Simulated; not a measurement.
## SrBe (built on the sites of a database entry of SrMg): heat capacity C_V against temperature, fitted and tested on a withheld row

System: SrBe (built on the sites of a database entry of SrMg), 1 Sr and 1 Be in the cell, space group Pm-3m. Cell as run: a = 3.699, b = 3.699, c = 3.699 Å, angles 90.0, 90.0, 90.0°, 2 atoms. From the study “Lattice dynamics of SrBe (built on the sites of a database entry of SrMg)”.

Method: DFT PBEsol, scalar-relativistic, plane waves, norm-conserving pseudopotentials. Settings shared by all rows: cutoff 1197.3 eV, 12×12×12 k-mesh, 4×4×4 q-mesh, Methfessel-Paxton occupations, smearing width 0.15 eV. The starting cell was built on a prototype and not taken from a measurement, so the phase need not exist. These are harmonic frequencies at zero temperature: anharmonic shifts, linewidths and thermal expansion are left out.

Harmonic thermodynamic functions per atom, from the density of states. Interpolated from a 4×4×4 q mesh.

Results; the value marked ? is withheld:

```csv
temperature (K),heat capacity C_V (J/mol-atom/K)
0,0.00
50,8.34
100,15.94
200,21.73
300,?
400,24.05
500,24.36
600,24.54
700,24.64
800,24.71
900,24.76
1000,24.79
```

**Question.** Fit the rows given and predict the heat capacity C_V at temperature = 300 K.

**Law.** At high temperature the harmonic heat capacity approaches 3R as C_V = 3R (1 − Θ²/20T² + b/T⁴), a parabola in 1/T², with Θ the second-moment Debye temperature. Only rows above 0.85 × 3R are used. In symbols, C_V = c0 + c1 w + c2 w², w = 10⁴/T², with heat capacity C_V in J/mol-atom/K.

**Fit.** Least squares on 8 rows gives c0 = 24.9379, c1 = -14.6745 and c2 = 7.3711.

```csv
temperature (K),w,computed,fit,computed − fit
200,0.25,21.73,21.730,0.000
400,0.0625,24.05,24.050,0.000
500,0.04,24.36,24.363,-0.003
600,0.027778,24.54,24.536,0.004
700,0.020408,24.64,24.641,-0.001
800,0.015625,24.71,24.710,0.000
900,0.012346,24.76,24.758,0.002
1000,0.01,24.79,24.792,-0.002
```

The intercept, 24.94, stands against 3R = 24.94 J/(mol K). From the linear term, Θ = √(−20 × 10⁴ c1 / c0) = 343 K.

**Prediction.** At temperature = 300 K, w = 0.11111, so the law predicts 23.398 J/mol-atom/K. The computed value is 23.40 J/mol-atom/K, within one unit of its last digit of the prediction. The row lies between fitted rows, so this is an interpolation. The miss is of the size of the rounding of the printed values.

Measured cost: 7.6 min on 4 threads of Arm Neoverse V2, shared host (DFPT phonons, PBEsol, SrBe, 2 atoms, k-mesh 12×12×12, cutoff 1197.3 eV, q-mesh 4×4×4).

[Logs are printed without paths, hosts, clocks, repeated set-up lines and the standing remarks that a program may print on its own settings, such as how far it seeks lower states.]

[Hosts, paths, dates, database ids (printed as entryN), source tags and the programs' standing remarks are cut or masked in the printed files.]
